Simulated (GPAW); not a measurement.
# HfS2 (1T monolayer): G0W0 with GPAW, start to end, part 2 of 2

Wanted: ground state, empty states, screening and self-energy for HfS2 (1T monolayer).

GPAW 26.7.0; LDA and many-body steps on it, plane waves. Known limits of the many-body steps: not at the basis limit; no spin-orbit coupling.

So far. Step 4 (Bands along the symmetry lines): The gap is 1.002 eV, as in the run before at this level. Step 5 (Empty states on the mesh, 12×12×1 mesh, 367 bands): On this mesh the gap is 1.002 eV.

### Step 6. Screening and self-energy, 12×12×1 mesh, 166 bands, screening to 60 eV

G0W0 replaces the xc potential by the self-energy, built once from these orbitals. Only a window of levels is corrected, while the sums run over the empty bands that the input names.

This step: G0W0 on LDA, plane waves, PAW.

File run.py:

```python
import json
import numpy as np
from gpaw.mpi import world
from gpaw.response.g0w0 import G0W0

gw = G0W0('full.gpw',
    filename='gw',
    kpts=[0, 18],
    bands=(10, 14),
    ecut=60,
    nbands=166,
    truncation='2D',
    integrate_gamma='sphere',
    q0_correction=True,
    frequencies={'type': 'nonlinear', 'domega0': 0.15, 'omega2': 15.0},
    eta=0.1,
    nblocksmax=True)
gw.calculate()
res = {mode: {k: v for k, v in r.items() if k != 'sigma_eskwn'}
       for mode, r in gw.all_results.items()}

if world.rank == 0:
    with open('result.json', 'w') as f:
        json.dump(res, f, default=lambda x: x.tolist())
```

On the command line:

```sh
mpirun -n 16 gpaw python run.py
```

Numbers of over 12 decimals in the logs are rounded to 6 here.

Log:

```text
Using integrator: PointIntegrator
NonLinearFrequencyDescriptor(from 0.000 to 121.535 eV, 187 points)
Nonperiodic BCs:  [False False  True]
Using integrator: PointIntegrator
NonLinearFrequencyDescriptor(from 0.000 to 121.535 eV, 187 points)
Nonperiodic BCs:  [False False  True]
Applying analytical 2D correction to W:
    Evaluating Gamma point contribution to W on a 13x13x1 grid
  ___  _ _ _
 |   || | | |
 | | || | | |
 |__ ||_____|
 |___|

BZ k-points: Symmetries present (total): 12

  [... matrices ...]
144 k-points: 12 x 12 x 1 Monkhorst-Pack grid + [1/24,1/24,0.000000]
19 k-points in the irreducible part of the Brillouin zone
       k-points in crystal coordinates                weights
   0:    -0.00000000   -0.00000000    0.00000000          1/144
   1:     0.08333333   -0.00000000    0.00000000          6/144
   2:     0.16666667   -0.08333333    0.00000000          6/144
   3:     0.16666667   -0.00000000    0.00000000          6/144
   4:     0.25000000   -0.08333333    0.00000000         12/144
   5:     0.25000000   -0.00000000    0.00000000          6/144
   6:     0.33333333   -0.16666667    0.00000000          6/144
   7:     0.33333333   -0.08333333    0.00000000         12/144
   8:     0.33333333   -0.00000000    0.00000000          6/144
   9:     0.33333333    0.33333333    0.00000000          2/144
          ...
  18:     0.50000000    0.50000000    0.00000000          3/144

Distributing spins, k-points and bands (1 x 2 x 4) over 2 processes
Number of blocks: 8

Quasi particle states:
k-points (IBZ indices): [0, 18]
Band range: (10, 14)
  [... matrices ...]
Computational parameters:
Plane wave cut-off: 60 eV
Number of bands: 166
Coulomb cutoff: 2D
Broadening: 0.1 eV

fxc modes: GW
Kernel: RPA
Using full-frequency real axis integration
Summing all q:

Calculating screened Coulomb potential
2D Coulomb truncation
NonLinearFrequencyDescriptor(from 0.000 to 121.535 eV, 187 points)
Removing empty qpoint cache files...

Calculating chi0 body with:
    Ground state adapter containing:
    Number of spins: 1
    Number of kpoints: 144
    Number of irreducible kpoints: 19
    Number of completely occupied states: 12
    Number of partially occupied states: 12
    Occupied states memory: 4.15283203125 M / cpu

    Linear response parametrization:
    q_c: [-2.0816681711721685e-17, -2.0816681711721685e-17, 0.0]
    Number of frequency points: 187
    Planewave cutoff: 60.0
    Number of bands: 166
    Number of planewaves: 163
    Broadening (eta): 0.1
    comm.size: 16
    kncomm.size: 2
    blockcomm.size: 8

    Memory estimate of potentially large arrays:
        chi0_wGG: 9.476477 M / cpu
Integrating chi0 body.

Symmetries of q_c:
    Direct symmetries (Uq -> q): 12
    Indirect symmetries (TUq -> q): 0
In total 12 allowed symmetries.

  [... matrices ...]
19 groups of equivalent kpoints. 86.805556% reduction.

Integral kind: spectral function
Integrating chi0 head and wings.

Symmetries of q_c:
    Direct symmetries (Uq -> q): 12
    Indirect symmetries (TUq -> q): 0
In total 12 allowed symmetries.

  [... matrices ...]
19 groups of equivalent kpoints. 86.805556% reduction.

Integral kind: spectral function wings

Calculating chi0 body with:
    Ground state adapter containing:
    Number of spins: 1
    Number of kpoints: 144
    Number of irreducible kpoints: 19
    Number of completely occupied states: 12
    Number of partially occupied states: 12
[... the further q-points ...]

Results:
f:      Occupation numbers
eps:     KS-eigenvalues [eV]
vxc:     KS vxc [eV]
exx:     Exact exchange [eV]
sigma:   Self-energies [eV]
dsigma:  Self-energy derivatives
Z:       Renormalization factors
qp:      QP-energies [eV]

k-point 0 (0): (-0.000, -0.000, 0.000)                GW
band       f     eps     vxc     exx   sigma  dsigma       Z      qp
                                                                   GW
  10   1.000  -1.554 -16.318 -18.199   1.520  -0.349   0.741  -1.822
  11   1.000  -1.554 -16.318 -18.199   1.520  -0.349   0.741  -1.822
  12   0.000   0.320 -16.456 -11.044  -3.616  -0.347   0.743   1.654
  13   0.000   0.320 -16.456 -11.044  -3.616  -0.347   0.743   1.654

k-point 1 (18): (0.500, 0.500, 0.000)                GW
band       f     eps     vxc     exx   sigma  dsigma       Z      qp
                                                                   GW
  10   1.000  -2.972 -14.999 -17.882   2.232  -0.409   0.710  -3.434
  11   1.000  -2.644 -15.852 -18.395   2.008  -0.371   0.730  -3.035
  12   0.000  -0.552 -15.035 -10.531  -2.983  -0.334   0.749   0.588
  13   0.000   2.553 -18.823 -12.014  -4.688  -0.344   0.744   4.131
```

It took 2.8 min on 16 MPI ranks of Arm Neoverse V2, shared host; peak memory 5.6 GiB; 44 min of CPU time.

Numbers from this step:

* G0W0 gap on the points computed: 2.410 eV
* least direct G0W0 gap on the computed points: 3.475 eV
* Z at the valence top: 0.7411
* Z at the conduction bottom: 0.7494
* starting gap on the mesh: 1.002 eV
* k of the valence top: 0, 0, 0
* k of the conduction bottom: 0.5, 0.5, 0

The gap on the mesh goes from 1.00 eV to 2.41 eV, a correction of +1.41 eV.

Limits: finite bands, cutoff and mesh; no spin-orbit coupling. v1 is the top filled band, c1 the lowest empty one. Levels before and after the correction, in eV, zero at the valence-band top of each column:

|  | conduction bottom | valence top |
| --- | --- | --- |
| Kohn-Sham | 1.00 | 0.00 |
| G0W0 | 2.41 | 0.00 |

|  | level | energy (eV) |
| --- | --- | --- |
| Kohn-Sham | Γ v2-v1 | 0.000 |
| Kohn-Sham | Γ c1-c2 | 1.873 |
| Kohn-Sham | (0.5 0.5 0) v2 | -1.418 |
| Kohn-Sham | (0.5 0.5 0) v1 | -1.091 |
| Kohn-Sham | (0.5 0.5 0) c1 | 1.002 |
| Kohn-Sham | (0.5 0.5 0) c2 | 4.107 |
| G0W0 | Γ v2-v1 | 0.000 |
| G0W0 | Γ c1-c2 | 3.475 |
| G0W0 | (0.5 0.5 0) v2 | -1.612 |
| G0W0 | (0.5 0.5 0) v1 | -1.213 |
| G0W0 | (0.5 0.5 0) c1 | 2.410 |
| G0W0 | (0.5 0.5 0) c2 | 5.953 |

### Step 7. Where the time went

Times are wall times on 16 MPI ranks of Arm Neoverse V2, shared host, good to a factor of about two.

| step | time | share | memory (GiB) |
| --- | --- | --- | --- |
| relaxation | 30 s | 10 % | 3.4 |
| ground state | 5.3 s | 2 % | 2.3 |
| bands along the symmetry lines | 5 s | 2 % | 2.8 |
| empty states on the mesh | 89 s | 30 % | 14 |
| screening and self-energy | 2.8 min | 56 % | 5.6 |

### Step 8. Outcome

* LDA gap: 1.00 eV, indirect
* G0W0 gap on the mesh: 2.41 eV
* GW settings: 12×12×1 mesh, 166 bands, screening to 60 eV, full frequency, Hilbert transform
* known limits: not at the basis limit; no spin-orbit coupling

What this shows: G0W0 moves the gap on the mesh from 1.00 eV to 2.41 eV (+1.41 eV), with Z of 0.74 and 0.75 at the edges. Only 2 of the mesh's irreducible points were corrected, so a valley elsewhere could overtake. The dearest step here is «screening and self-energy». Bands and cutoff are finite, so the gap is not at the basis limit. The miss can reach some tenths of an eV and take either sign; the mesh is an error of its own. These stock PAW sets were not made for GW; the filled d or f shell of Hf lies in the frozen core, which bears on start and correction. In the G0W0 run levels were corrected at 2 k points alone, so a gap called «on the mesh» is the least over those, and an edge elsewhere would be missed. The many-body steps are scalar-relativistic: spin-orbit coupling is not in them.

[Paths, hosts, dates, memory and timing lines, banners, echoed tables and standing remarks are left out of the program output.]

[Logs are printed without paths, hosts, clocks, repeated set-up lines and the standing remarks that a program may print on its own settings, such as how far it seeks lower states.]

[Runs of the session that timed out or met a known fault of the program may be left out.]

[Hosts, paths, dates, database ids (printed as entryN), source tags and the programs' standing remarks are cut or masked in the printed files.]
